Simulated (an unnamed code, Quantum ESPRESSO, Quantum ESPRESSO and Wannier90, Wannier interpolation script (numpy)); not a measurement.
# 1 ML V on Ta(110), 1 substrate layers: anomalous Hall and Nernst conductivities from Wannier functions

Aim: the intrinsic anomalous Hall and Nernst conductivities of 1 ML V on Ta(110), 1 substrate layers, and how far they are converged.

Program: Quantum ESPRESSO and Wannier90. Level of theory: PBE, plane waves, spinors with spin–orbit coupling; Wannier interpolation. Results are calculated unless marked as measured.

## (1) The structure

The cell holds 2 atoms: 1 Ta and 1 V. Cell: a = 2.860 Å, b = 2.860 Å, c = 16.224 Å, α = 90.0°, β = 90.0°, γ = 109.5°. pseudomorphic film on a typed substrate lattice, hard-sphere layer spacings, unrelaxed, 14 A of vacuum. Vacuum lies along c.

 

## (2) The state with spin–orbit coupling

Without spin–orbit coupling the anomalous Hall conductivity of a collinear magnet vanishes, so the run uses two-component states. It also sets the energy scale for the windows of the Wannier step. With the coupling on, the direction of the moments lowers the symmetry and decides which components may be finite.

Starting order: parallel moments, majority spin along (0.00, 0.00, 1.00).

Input file scf.in:

```
&control
  calculation = 'scf', prefix = 'w', outdir = './tmp', pseudo_dir = './pseudo'
/
&system
  ibrav = 0, nat = 2, ntyp = 2
  ecutwfc = 71
  occupations = 'smearing', smearing = 'gauss', degauss = 0.009996
  nbnd = 55
  noncolin = .true., lspinorb = .true.
  starting_magnetization(2) = 0.173, angle1(2) = 0.0000, angle2(2) = 0.0000
/
&electrons
  conv_thr = 1e-09, mixing_beta = 0.4, mixing_mode = 'TF', electron_maxstep = 100
/
CELL_PARAMETERS angstrom
 1.65128000 -2.33526300 0.00000000
 1.65128000 2.33526300 0.00000000
 0.00000000 0.00000000 16.22406200
ATOMIC_SPECIES
 Ta 1.0 Ta.upf
 V 1.0 V.upf
ATOMIC_POSITIONS crystal
 Ta 0.00000000 0.00000000 0.43145800
 V 0.50000000 0.50000000 0.56854200
K_POINTS automatic
 8 8 1 0 0 0
```

On the command line:

```bash
> OMP_NUM_THREADS=1 mpirun -n 2 pw.x -nk 2 -in scf.in > scf.out
```

Output:

```text
[excerpt: banner, timings and solver notes left out]
Program PWSCF v.7.5 starts
     bravais-lattice index     =            0
     lattice parameter (alat)  =       5.4048  a.u.
     unit-cell volume          =     844.3893 (a.u.)^3
     number of atoms/cell      =            2
     number of atomic types    =            2
     number of electrons       =        26.00
     number of Kohn-Sham states=           55
     kinetic-energy cutoff     =      71.0000  Ry
     charge density cutoff     =     284.0000  Ry
     scf convergence threshold =      1.0E-09
     mixing beta               =       0.4000
     number of iterations used =            8  TF        mixing
     Exchange-correlation= PBE
                           (   1   4   3   4   0   0   0)
     Noncollinear calculation with spin-orbit
     celldm(1)=   5.404808  celldm(2)=   0.000000  celldm(3)=   0.000000
     celldm(4)=   0.000000  celldm(5)=   0.000000  celldm(6)=   0.000000
     crystal axes: (cart. coord. in units of alat)
               a(1) = (   0.577350  -0.816497   0.000000 )
               a(2) = (   0.577350   0.816497   0.000000 )
               a(3) = (   0.000000   0.000000   5.672548 )
     reciprocal axes: (cart. coord. in units 2 pi/alat)
               b(1) = (  0.866026 -0.612372  0.000000 )
[... cut ...]
     estimated scf accuracy    <       0.00001741 Ry
     total magnetization       =     0.00     0.00     1.88 Bohr mag/cell
     absolute magnetization    =     2.77 Bohr mag/cell
     iteration # 55     ecut=    71.00 Ry     beta= 0.40
     total energy              =    -277.89141424 Ry
     estimated scf accuracy    <       0.00002428 Ry
     total magnetization       =     0.00    -0.00     1.88 Bohr mag/cell
     absolute magnetization    =     2.77 Bohr mag/cell
     iteration # 56     ecut=    71.00 Ry     beta= 0.40
     total energy              =    -277.89114826 Ry
     estimated scf accuracy    <       0.00002776 Ry
     total magnetization       =     0.00     0.00     1.88 Bohr mag/cell
     absolute magnetization    =     2.77 Bohr mag/cell
     iteration # 57     ecut=    71.00 Ry     beta= 0.40
     total energy              =    -277.89238265 Ry
     estimated scf accuracy    <       0.00004207 Ry
     total magnetization       =     0.00     0.00     1.87 Bohr mag/cell
     absolute magnetization    =     2.77 Bohr mag/cell
     iteration # 58     ecut=    71.00 Ry     beta= 0.40
     total energy              =    -277.88986146 Ry
     estimated scf accuracy    <       0.00001022 Ry
     total magnetization       =    -0.00    -0.00     1.89 Bohr mag/cell
     absolute magnetization    =     2.77 Bohr mag/cell
     iteration # 59     ecut=    71.00 Ry     beta= 0.40
     iteration # 59     ecut=    71.00 Ry     beta= 0.40
```

Wall time 19 min (2 MPI ranks of Arm Neoverse V2, shared host).

The run was cut off at its time limit.

## (3) Results

| Property | Result |
| --- | --- |
| Hall conductivities | none obtained |

In words: The self-consistent run was stopped at its time limit, so no Wannier model was built.

[Logs and program files are shortened in this print: banners, set-up blocks, solver, clock and traceback lines can be left out without a mark of their own.]

[Logs are printed without paths, hosts, clocks, repeated set-up lines and the standing remarks that a program may print on its own settings, such as how far it seeks lower states.]

[Hosts, paths, dates, database ids (printed as entryN), source tags and the programs' standing remarks are cut or masked in the printed files.]

[Where a cell is said to come from a database of computed structures, the database is the Materials Project.]

[Lattice constants of own cells that a recipe calls measured were typed without a cited source.]
